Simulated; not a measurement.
# H_i (antibonding, by C) in SiC (F-43m), charge +1

How does the lattice of SiC (F-43m) respond to H_i (antibonding, by C) at charge +1, and which states lie at the filling edge? The model is a cell of 54 host atoms with 1 H put in.

Program: an electronic-structure code. Level of theory: plane-wave PAW DFT, r2SCAN, HSE06 and PBE0; relaxation and single points of a defect supercell at fixed charge in a uniform background. Results are calculated unless marked as measured.

This is a report of a sequence of runs, with most program output left out.

In doubt: a hybrid run on one k-point (step 3), which bears on gaps, levels and energies.

**1. The structure**

The cell holds 55 atoms: 27 Si, 27 C and 1 H. Cell: a = 9.242 Å, b = 9.242 Å, c = 9.242 Å, α = 60.0°, β = 60.0°, γ = 60.0°. It derives from SiC (space group F-43m). Nearest the centre at fractional (0.465, 0.465, 0.271): H55 at 0.00 Å, C28 at 1.10 Å, Si33 at 1.84 Å, Si45 at 1.84 Å, Si27 at 1.84 Å, C44 at 2.27 Å, C32 at 2.27 Å, C26 at 2.27 Å. The cell carries charge +1.

Structure file:

```xyz
55
Lattice="0.0000 6.5349 6.5349 6.5349 0.0000 6.5349 6.5349 6.5349 0.0000" Properties=species:S:1:pos:R:3 pbc="T T T"
Si    0.0000    0.0000    0.0000
C     1.0891    1.0891    1.0891
Si    2.1783    2.1783    0.0000
C     3.2674    3.2674    1.0891
Si    4.3566    4.3566    0.0000
C     5.4457    5.4457    1.0891
Si    2.1783    0.0000    2.1783
C     3.2674    1.0891    3.2674
Si    4.3566    2.1783    2.1783
C     5.4457    3.2674    3.2674
Si    6.5349    4.3566    2.1783
C     7.6240    5.4457    3.2674
Si    4.3566    0.0000    4.3566
C     5.4457    1.0891    5.4457
Si    6.5349    2.1783    4.3566
C     7.6240    3.2674    5.4457
Si    8.7132    4.3566    4.3566
C     9.8023    5.4457    5.4457
Si    0.0000    2.1783    2.1783
C     1.0891    3.2674    3.2674
Si    2.1783    4.3566    2.1783
C     3.2674    5.4457    3.2674
Si    4.3566    6.5349    2.1783
C     5.4457    7.6240    3.2674
Si    2.1783    2.1783    4.3566
C     3.2674    3.2674    5.4457
Si    4.3566    4.3566    4.3566
C     5.4457    5.4457    5.4457
Si    6.5349    6.5349    4.3566
C     7.6240    7.6240    5.4457
Si    4.3566    2.1783    6.5349
C     5.4457    3.2674    7.6240
Si    6.5349    4.3566    6.5349
C     7.6240    5.4457    7.6240
Si    8.7132    6.5349    6.5349
C     9.8023    7.6240    7.6240
Si    0.0000    4.3566    4.3566
C     1.0891    5.4457    5.4457
Si    2.1783    6.5349    4.3566
C     3.2674    7.6240    5.4457
Si    4.3566    8.7132    4.3566
C     5.4457    9.8023    5.4457
Si    2.1783    4.3566    6.5349
C     3.2674    5.4457    7.6240
Si    4.3566    6.5349    6.5349
C     5.4457    7.6240    7.6240
Si    6.5349    8.7132    6.5349
C     7.6240    9.8023    7.6240
Si    4.3566    4.3566    8.7132
C     5.4457    5.4457    9.8023
Si    6.5349    6.5349    8.7132
C     7.6240    7.6240    9.8023
Si    8.7132    8.7132    8.7132
C     9.8023    9.8023    9.8023
H     4.8107    4.8107    6.0808
```

The host's dielectric constants go in as inputs: 7.06 for the electrons alone, 10.43 with the ions, computed on the host (DFPT, PBEsol, on the r2SCAN cell), and a cell off the functional's own equilibrium shifts the ionic part.

The cell's shortest repeat is 9.2 Å.

**2. Relaxing the atoms, r2SCAN**

Each atom starts 0.05 Å or so off its site in a random direction: a symmetric start keeps its symmetry, and would miss off-centre moves and Jahn–Teller distortions. Forces are taken on a 2×2×2 shifted mesh. The cell holds 1 electron fewer than the neutral one, with a uniform background that keeps it neutral on the whole.

Contents of qp1.relax/input.yaml:

```yaml
crystal:
  lattice:
    - [0.0, 2.17829624, 2.17829624]
    - [2.17829624, 0.0, 2.17829624]
    - [2.17829624, 2.17829624, 0.0]
  atoms:
    - { symbol: Si, position: [0.0, 0.0, 0.0] }
    - { symbol: C, position: [0.25, 0.25, 0.25] }
  supercell: [3, 3, 3]
  defects:
    - { interstitial: { symbol: H, position: [0.465256, 0.465256, 0.2709] } }
total_charge: 1
basis:
  ecutwfc: 500
  xc_grid: 2
hamiltonian:
  xc: r2scan
  pseudopotentials: { kind: paw, paw: { folder: soft_1 } }
kpoints:
  mp_grid: { grid: [2, 2, 2], shift: [0.5, 0.5, 0.5] }
scf:
  occupations: { method: fixed }
  max_iter: 80
output:
  forces: true
  charged_corrections:
    epsilon: 7.06
    static_epsilon: 10.43
    defect_position: [0.465256, 0.465256, 0.2709]
relax:
  f_tol: 0.02
  max_steps: 60
  random_displacement: { amplitude: 0.05, seed: 9822 }
checkpoint:
  write: "../qp1.relax.run"
  compress: false
  write_wavefunctions: true
  write_every: 100000
```

On the command line:

```console
> dft run input.yaml --threads 4 --pin off --max-ram 18841MiB --backend cpu --events-out ev --progress --plain --runs-dir out
```

Wall time 3.7 min (4 threads of Arm Neoverse V2, shared host); peak memory 2.7 GiB; 14 min of CPU time.

Step by step:

| step | energy less that of the first step (eV) | largest force component (eV/Å) |
| --- | --- | --- |
| 1 | 0.0000 | 3.5820 |
| 2 | -1.8842 | 1.4336 |
| 3 | -2.3761 | 0.4122 |
| 4 | -2.3840 | 0.0720 |
| 5 | -2.3842 | 0.0141 |
| 6 | -2.3842 | 0.0088 |
| 7 | -2.3842 | 0.0145 |
| 8 | -2.3843 | 0.0230 |
| 9 | -2.3846 | 0.0687 |
| 10 | -2.3849 | 0.0658 |
| 11 | -2.3833 | 0.3689 |
| 12 | -2.3879 | 0.0619 |
| 13 | -2.3878 | 0.1768 |
| 14 | -2.3895 | 0.0296 |
| 15 | -2.3899 | 0.0038 |

Relaxation steps 11, 13 were tried and not accepted.

The atoms that moved most (Å, from the sites as typed, ahead of the random displacement, the mean shift of all atoms taken out):

| atom | dx | dy | dz | length |
| --- | --- | --- | --- | --- |
| H55 | -0.025 | -0.169 | -0.135 | 0.218 |
| Si27 | -0.062 | -0.046 | -0.118 | 0.142 |
| Si33 | 0.090 | -0.025 | 0.059 | 0.111 |
| Si45 | -0.031 | 0.074 | 0.048 | 0.093 |
| C28 | -0.023 | -0.009 | 0.061 | 0.066 |
| C34 | 0.018 | 0.017 | 0.019 | 0.032 |
| C30 | -0.020 | -0.020 | 0.008 | 0.029 |
| C22 | -0.010 | 0.019 | -0.013 | 0.025 |

The largest force component ends at 0.0038 eV/Å, within the tolerance of 0.02 eV/Å. The energy fell by 2.39 eV, counted from the randomly displaced start.

Neighbours of H55 at the end:

| atom | distance (Å) |
| --- | --- |
| C28 | 1.110 |
| Si27 | 1.808 |
| Si33 | 1.974 |
| C26 | 2.108 |
| Si45 | 2.119 |
| C32 | 2.269 |
| C44 | 2.406 |
| Si31 | 2.573 |

**3. Geometry, HSE06**

A change of functional changes the forces, most of all where a carrier localises, so the structure is relaxed again under HSE06.

The sampling is now one point at (¼, ¼, ¼).

Contents of qp1.hrelax/input.yaml:

```yaml
crystal:
  checkpoint: "../qp1.relax.run"
  host: checkpoint
total_charge: 1
basis:
  ecutwfc: 420
  xc_grid: 2
hamiltonian:
  xc: hse06
  pseudopotentials: { kind: paw, paw: { folder: soft_1 } }
kpoints:
  mp_grid: { grid: [1, 1, 1], shift: [0.25, 0.25, 0.25] }
scf:
  occupations: { method: fixed }
  max_iter: 80
output:
  forces: true
  charged_corrections:
    epsilon: 7.06
    static_epsilon: 10.43
    defect_position: [0.465256, 0.465256, 0.2709]
relax:
  f_tol: 0.03
  max_steps: 40
  escape_saddle: false
checkpoint:
  write: "../qp1.hrelax.run"
  compress: false
  write_wavefunctions: true
  write_every: 100000
```

Wall time 2.1 min (4 threads); peak memory 1.2 GiB; 7.4 min of CPU time.

The steps of the relaxation:

| step | energy less that of the first step (eV) | largest force component (eV/Å) |
| --- | --- | --- |
| 1 | 0.0000 | 0.2116 |
| 2 | -0.0070 | 0.0986 |
| 3 | -0.0106 | 0.0248 |

The atoms that moved most (Å):

| atom | dx | dy | dz | length |
| --- | --- | --- | --- | --- |
| C28 | -0.009 | -0.009 | 0.005 | 0.013 |
| H55 | -0.008 | -0.005 | -0.006 | 0.011 |
| Si27 | -0.005 | -0.004 | -0.003 | 0.007 |
| Si25 | -0.004 | -0.004 | -0.002 | 0.006 |
| C32 | 0.006 | 0.001 | 0.002 | 0.006 |
| C54 | 0.004 | 0.004 | 0.001 | 0.006 |
| C52 | 0.003 | 0.004 | 0.002 | 0.006 |
| C16 | 0.004 | 0.004 | 0.002 | 0.006 |

The largest force component ends at 0.0248 eV/Å, within the tolerance of 0.03 eV/Å. The energy fell by 0.01 eV.

Neighbours of H55 at the end:

| atom | distance (Å) |
| --- | --- |
| C28 | 1.103 |
| Si27 | 1.804 |
| Si33 | 1.982 |
| C26 | 2.096 |
| Si45 | 2.121 |
| C32 | 2.275 |
| C44 | 2.409 |
| Si31 | 2.568 |

**4. Single point on the relaxed structure**

The relaxed structure is kept and the sampling changed to a 2×2×2 shifted mesh. This run also reports how far each state near the gap is spread.

The sampling is now a 2×2×2 shifted mesh.

Contents of qp1.hyb/input.yaml:

```yaml
crystal:
  checkpoint: "../qp1.hrelax.run"
  host: checkpoint
total_charge: 1
basis:
  ecutwfc: 420
  xc_grid: 2
hamiltonian:
  xc: hse06
  pseudopotentials: { kind: paw, paw: { folder: soft_1 } }
kpoints:
  mp_grid: { grid: [2, 2, 2], shift: [0.5, 0.5, 0.5] }
scf:
  occupations: { method: fixed }
  max_iter: 80
output:
  forces: true
  charged_corrections:
    epsilon: 7.06
    static_epsilon: 10.43
    defect_position: [0.465256, 0.465256, 0.2709]
  eigenvalues: true
  eigenstates: { localisation: true }
  populations: true
checkpoint:
  read: "../qp1.hrelax.run"
  write: "../qp1.hyb.run"
  compress: false
  write_wavefunctions: false
  write_every: 100000
```

Elapsed: 5.1 min, on 4 threads; peak memory 6.1 GiB; 20 min of CPU time.

Under HSE06 at a 2×2×2 shifted mesh the largest force component on this structure is 0.26 eV/Å, so it isn't at rest in these settings.

States next to the filling edge at the first k-point, on the run's own zero (eigenstates.tsv). The participation number counts the atoms that a state is spread over, of 55; bands count from 0.

| spin | band | energy (eV) | occupation | participation | largest share on | share |
| --- | --- | --- | --- | --- | --- | --- |
| both | 102 | 8.014 | 2.00 | 38.3 | C40 | 0.04 |
| both | 103 | 8.172 | 2.00 | 39.8 | C2 | 0.05 |
| both | 104 | 8.216 | 2.00 | 42.2 | C6 | 0.03 |
| both | 105 | 8.229 | 2.00 | 42.7 | C2 | 0.04 |
| both | 106 | 8.764 | 2.00 | 39.1 | C42 | 0.04 |
| both | 107 | 8.783 | 2.00 | 40.0 | C50 | 0.04 |
| both | 108 | 12.219 | 0.00 | 48.4 | Si27 | 0.04 |
| both | 109 | 12.317 | 0.00 | 50.1 | Si29 | 0.03 |
| both | 110 | 12.333 | 0.00 | 50.9 | Si7 | 0.03 |
| both | 111 | 12.948 | 0.00 | 44.3 | Si29 | 0.06 |
| both | 112 | 13.050 | 0.00 | 51.8 | Si29 | 0.03 |

Under HSE06 at the first k-point of a 2×2×2 shifted mesh, the highest filled state is spread over 40 of 55 atoms, and the lowest empty one, 3.44 eV above it, is spread over 48 of 55 atoms.

Löwdin populations of the atoms near the centre, and their excess over far atoms of the same element, which can also hold differences between inequivalent host sites (the log counts sites from 0):

| atom | distance from the centre (Å) | electrons | excess |
| --- | --- | --- | --- |
| H55 | 0.23 | 0.712 | - |
| C28 | 1.04 | 4.931 | -0.016 |
| Si45 | 1.92 | 2.938 | -0.013 |
| Si33 | 1.95 | 2.927 | -0.024 |
| Si27 | 1.99 | 2.904 | -0.047 |
| C26 | 2.27 | 4.950 | 0.004 |
| C44 | 2.27 | 4.950 | 0.003 |
| C32 | 2.28 | 4.950 | 0.004 |

**5. Single point, PBE0**

PBE0 on the same structure is run to see how far the result rests on the functional.

qp1.hyb2/input.yaml, as its differences from qp1.hyb/input.yaml of step 4:

```diff
@@ -8,3 +8,3 @@
 hamiltonian:
-  xc: hse06
+  xc: pbe0
   pseudopotentials: { kind: paw, paw: { folder: soft_1 } }
@@ -22,7 +22,5 @@
   eigenvalues: true
-  eigenstates: { localisation: true }
-  populations: true
 checkpoint:
   read: "../qp1.hrelax.run"
-  write: "../qp1.hyb.run"
+  write: "../qp1.hyb2.run"
   compress: false
```

Run time: 5 min. Hardware: 4 threads; peak memory 6.2 GiB.

Under PBE0 at a 2×2×2 shifted mesh the largest force component on this structure is 0.25 eV/Å, so it isn't at rest in these settings. Filled and empty levels lie 3.57 eV apart.

**6. Summary of results**

- charge: +1
- total moment: none, the run has no spin polarisation
- energy gained in the first finished relaxation of this state as set up: 2.39 eV, from the start as set up
- largest displacement from the places given at the start (HSE06): 0.23 Å, counted against the far atoms
- neighbours of H55 (HSE06): C 1.10, Si 1.80, Si 1.98, C 2.10, Si 2.12, C 2.28 Å
- highest filled state at the first k-point: spread over 40 of 55 atoms
- lowest empty state at the first k-point: 3.44 eV above it, spread over 48 of 55 atoms

In words: At charge +1 the cell relaxes by 2.39 eV from its start (a figure that depends in part on that start) in its first finished relaxation; after the last one (HSE06) atoms stand up to 0.23 Å from the places given at the start; at the first k-point the highest filled state is spread over 40 of 55 atoms and the lowest empty one lies 3.44 eV above it. The energy fell by 2.390 eV from the randomly displaced start; against the sites as typed, H55 ends farthest off, by 0.22 Å, once the mean shift is taken out. Under HSE06, first to last step the energy falls by 0.011 eV; the largest move, 0.013 Å, is that of C28. Under HSE06 at a 2×2×2 shifted mesh the largest force component on this structure is 0.26 eV/Å, so it isn't at rest in these settings. What this leaves open: the structures are those of HSE06; force components of up to 0.25 eV/Å remain in a run at the final settings.

[Logs are printed without paths, hosts, clocks, repeated set-up lines and the standing remarks that a program may print on its own settings, such as how far it seeks lower states.]

[Hosts, paths, dates, database ids (printed as entryN), source tags and the programs' standing remarks are cut or masked in the printed files.]

[A defect's name tells the site on which it was built; relaxed atoms can leave that site.]

[For some hosts the program warned that the k-mesh of the response run may be too coarse for force constants and the static dielectric constant; such warnings are not shown here.]
